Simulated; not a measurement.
# Band gap of PtSe2/PtSe2 (1T bilayer) from density functionals to GW, part 2 of 2

What gap does each level of theory give for PtSe2/PtSe2 (1T bilayer), and in what time?

Density functionals, hybrids and G0W0, plane waves, PAW. Known limits of the many-body steps: finite bands, screening cutoff and k mesh; no spin-orbit coupling in G0W0; no spin polarisation.

So far. Step 4 (HSE06 on the 6×6×1 mesh): Over mesh and listed points the gap is 0.910 eV, from k = (0.067, 0.067, 0.000) to k = (0.250, 0.000, 0.000). The least direct gap found is 1.591 eV, at k = (0.200, 0.000, 0.000). On the 6×6×1 mesh alone the same run gives 1.401 eV, so that mesh misses an edge of HSE06: 1.401 − 0.910 = +0.491 eV. HSE06 against PBE: 0.910 − 0.439 = +0.471 eV, with the same mesh, files and cutoff, and both edges at the same k points.

In doubt: masses and optical values from hybrid runs of this build are listed as unsure (step 6), which bears on the screening that GW takes from such a start.

### Step 6. G0W0@HSE06, 6×6×1 mesh, 353 empty bands, screening to 48 eV, PAW set soft_1 files

This step: G0W0 on HSE06, plane waves, PAW; PAW set soft_1.

The input, input.yaml:

```yaml
crystal:
  lattice:
    - [3.7216582853, 0.0, 0.0]
    - [-1.8608291427, 3.2230506193, 0.0]
    - [0.0, 0.0, 39.0]
  atoms:
    - { symbol: Pt, position: [0.0, 0.0, 0.4328692957] }
    - { symbol: Se, position: [0.3333333333, 0.6666666667, 0.4662805225] }
    - { symbol: Se, position: [0.6666666667, 0.3333333333, 0.3989890657] }
    - { symbol: Pt, position: [0.3333333333, 0.6666666667, 0.5671446757] }
    - { symbol: Se, position: [0.0, 0.0, 0.6010109343] }
    - { symbol: Se, position: [0.6666666667, 0.3333333333, 0.5335265406] }
  periodic: [true, true, false]
kpoints:
  mp_grid: { grid: [6, 6, 1] }
hamiltonian:
  xc: hse06
  pseudopotentials: { kind: paw, paw: { folder: soft_1 } }
scf:
  occupations: { method: fixed }
gw:
  n_empty_bands: 353
  ecut_chi: 48
  qp_bands: [v2, c2]
  qp_kpoints: band_edges
  screening: { model: contour_deformation }
```

Started as:

```
$ dft run input.yaml --threads 3 --pin off --max-ram 92160MiB --backend cuda --events-out ev --progress --plain --runs-dir out --devices 1 --max-vram 13GiB
```

Numbers of over 12 decimals in the logs are rounded to 6 here.

The program printed:

```text
GPUs: using 1 of 1 available (devices: 1).
[...]
GPU FFT provider: cuFFT
GPU libraries: cuBLAS 13.8.2, cuFFT 12.4.0, cuSOLVER 12.3.4
Crystal: 6 atoms, lattice volume = 467.809 Å³
Basis set: ecut = 420 eV, 9215 PW (Γ)
Bands: 60, of which v1, the nominal top of the filled ones, is band 50 counted from 1 (49 counted from 0)
Symmetry: 6 space group operations
[...]
k-points: 7 of 36 (time reversal used)
[...]
1    51     -3.9806   -16.1076    -2.3508   -19.1025  0.7632    -3.3259    -3.3365  root
     1    52     -3.6229   -15.7387    -2.4978   -18.8783  0.7593    -2.9690    -2.9811  root
[...]
6    49     -7.4203   -23.6562     3.0590   -21.1091  0.7331    -6.9163    -6.9084  root
     6    50     -7.4009   -23.1716     2.9214   -20.7497  0.7364    -6.9087    -6.9013  root
     6    51     -4.1847   -16.2885    -2.6031   -19.5392  0.7588    -3.5261    -3.5371  root
     6    52     -3.8579   -15.6530    -2.7855   -19.0503  0.7543    -3.2352    -3.2462  root
[key lines of the parts left out:]
Free energy (F): -46938.353709 eV
Fermi energy:    -5.585232 eV
```

It took 2.5 min on 1 × NVIDIA H100 80GB HBM3 (shared by 6 runs) with 3 threads of AMD EPYC 7R13 (Zen 3), shared host; peak memory 2.8 GiB.

Numbers from this step:

```
bands summed                                    : 403
plane waves in the screening matrix             : 345
G0W0 gap over the corrected points              : 1.710 eV
k of the valence top                            : 0, 0.1667, 0
k of the conduction bottom                      : 0.3333, 0.3333, 0
starting gap on the mesh                        : 1.401 eV
Z at the valence top                            : 0.7609
Z at the conduction bottom                      : 0.7588
least direct G0W0 gap over the corrected points : 1.911 eV
```

Over 6 of 7 irreducible mesh points the G0W0 gap is 1.710 eV, from k = (0.000, 0.167, 0.000) to k = (0.333, 0.333, 0.000). The HSE06 gap of this run on the mesh is 1.401 eV. The two states that bound the G0W0 gap lie that far apart at the start, so the correction of the gap is 1.710 − 1.401 = +0.309 eV. G0W0@HSE06 against G0W0@PBE with 810 bands: 1.710 − 1.418 = +0.292 eV. The runs also differ in empty bands (760 and 353) and screening cutoff (eV) (80.0 and 48), so how much of this comes from the start alone is not known.

### Step 7. The ladder

Each gap is the least one over the points named; times are wall times on shared hosts, not benchmarks. A G0W0 time includes the run's own self-consistent start. Runs with listed points see these and the mesh alone, so an edge that moves elsewhere is missed. Rows marked * are further runs, not shown as steps, whose inputs differ from the G0W0 step on the same start in the columns given; solver thresholds can differ too.

```tsv
level	mesh	files, cutoff	bands summed, screening	points	gap (eV)	valence top	conduction bottom	least direct gap (eV)	time
PBE	6×6×1	soft_1 PAW, 420 eV	-	mesh and path	0.439	(0.067, 0.067, 0.000)	(0.250, 0.000, 0.000)	1.076	12 s
PBE+SOC	6×6×1	soft_1 PAW, 420 eV	-	mesh and listed points	0.392	(0.067, 0.067, 0.000)	(0.250, 0.000, 0.000)	0.990	14 s
HSE06	6×6×1	soft_1 PAW, 420 eV	-	mesh and listed points	0.910	(0.067, 0.067, 0.000)	(0.250, 0.000, 0.000)	1.591	52 s
G0W0@PBE*	6×6×1	soft_1 PAW, 420 eV	360, 44 eV	6 of 7 irreducible mesh points	1.356	(0.000, 0.167, 0.000)	(0.333, 0.333, 0.000)	1.566	55 s
G0W0@PBE	6×6×1	soft_1 PAW, 420 eV	810, 80 eV	6 of 7 irreducible mesh points	1.418	(0.000, 0.167, 0.000)	(0.333, 0.333, 0.000)	1.618	65 s
G0W0@HSE06	6×6×1	soft_1 PAW, 420 eV	403, 48 eV	6 of 7 irreducible mesh points	1.710	(0.000, 0.167, 0.000)	(0.333, 0.333, 0.000)	1.911	2.5 min
```

### Step 8. Results

```
PBE, over mesh and path                                          : 0.439 eV
PBE+SOC, over mesh and listed points                             : 0.392 eV
HSE06, over mesh and listed points                               : 0.910 eV
G0W0@PBE (810 bands, 6×6×1), over 6 of 7 irreducible mesh points : 1.418 eV
G0W0@HSE06, over 6 of 7 irreducible mesh points                  : 1.710 eV
known limits                                                     : finite bands, screening cutoff and k mesh; no spin-orbit coupling in G0W0; no spin polarisation
```

In words: The rows run from 0.392 eV (PBE+SOC) to 1.710 eV (G0W0@HSE06). They differ in bands and screening cutoff of G0W0 and the points over which the gap was sought as well as in level, so only pairs that share these are like for like. PBE+SOC against PBE: 0.392 − 0.439 = −0.047 eV, with the same mesh, set of files (read in its fully relativistic form for the spin-orbit run) and cutoff, and both edges at the same k points. The spin-orbit run sees mesh and listed points alone, so its gap is an upper bound: the coupling can move an edge off these points, the more so as this crystal has no centre of inversion, and the change over the zone, its sign included where it is small, is not known. HSE06 against PBE: 0.910 − 0.439 = +0.471 eV, with the same mesh, files and cutoff, and both edges at the same k points. G0W0@PBE (810 bands, 6×6×1) moves the gap of its own start on the mesh by 1.418 − 0.859 = +0.559 eV, between the same two levels. Over mesh and path, PBE puts the valence top at k = (0.067, 0.067, 0.000) and conduction bottom at k = (0.250, 0.000, 0.000), where no G0W0 correction was computed. The G0W0 gap over the whole zone is therefore not known from this run; at its settings it can only be equal to or under the 1.418 eV found, and no correction is carried over from another point. For the start itself the gap is 0.439 eV over mesh and path and 0.859 eV on the mesh of the G0W0 run. G0W0@HSE06 moves the gap of its own start on the mesh by 1.710 − 1.401 = +0.309 eV, between the same two levels. Over mesh and listed points, HSE06 puts the valence top at k = (0.067, 0.067, 0.000) and conduction bottom at k = (0.250, 0.000, 0.000), where no G0W0 correction was computed. The G0W0 gap over the whole zone is therefore not known from this run; at its settings it can only be equal to or under the 1.710 eV found, and no correction is carried over from another point. For the start itself the gap is 0.910 eV over mesh and listed points and 1.401 eV on the mesh of the G0W0 run. What spin-orbit coupling does to the G0W0 levels was not computed, so no sum with the G0W0 gap is formed. For G0W0@PBE: from 360 bands and 44 eV to 810 bands and 80 eV the gap moves by 1.418 − 1.356 = +0.062 eV; bands and screening cutoff rise together, so their parts are not told apart. Two runs can't test a law of convergence, so the limit is not known. The other G0W0 rows are shown at one basis each (403 bands), so their distance from the limit is not known here. The G0W0 runs are scalar-relativistic. The runs have no spin polarisation, and the cell holds Pt; whether a magnetic state lies lower is not shown here. Where d states form a band edge, one-shot GW is known to depend on its start; the orbital character of the edges was not analysed here. No pair of G0W0 runs that differ in the mesh alone is shown (6×6×1 is a supercell whose nearest images lie 22 Å apart), so the error from the mesh is not known here. G0W0 is shown with one set of atomic data (soft_1 PAW), so the error from the files is not known here.

[Paths, hosts, dates, memory and timing lines, banners, echoed tables and standing remarks are left out of the program output.]

[Logs are printed without paths, hosts, clocks, repeated set-up lines and the standing remarks that a program may print on its own settings, such as how far it seeks lower states.]

[Runs of the session that timed out or met a known fault of the program may be left out.]

[Cells called generated may have been cut or substituted from an entry of the Crystallography Open Database or the Materials Project.]

[Hosts, paths, dates, database ids (printed as entryN), source tags and the programs' standing remarks are cut or masked in the printed files.]
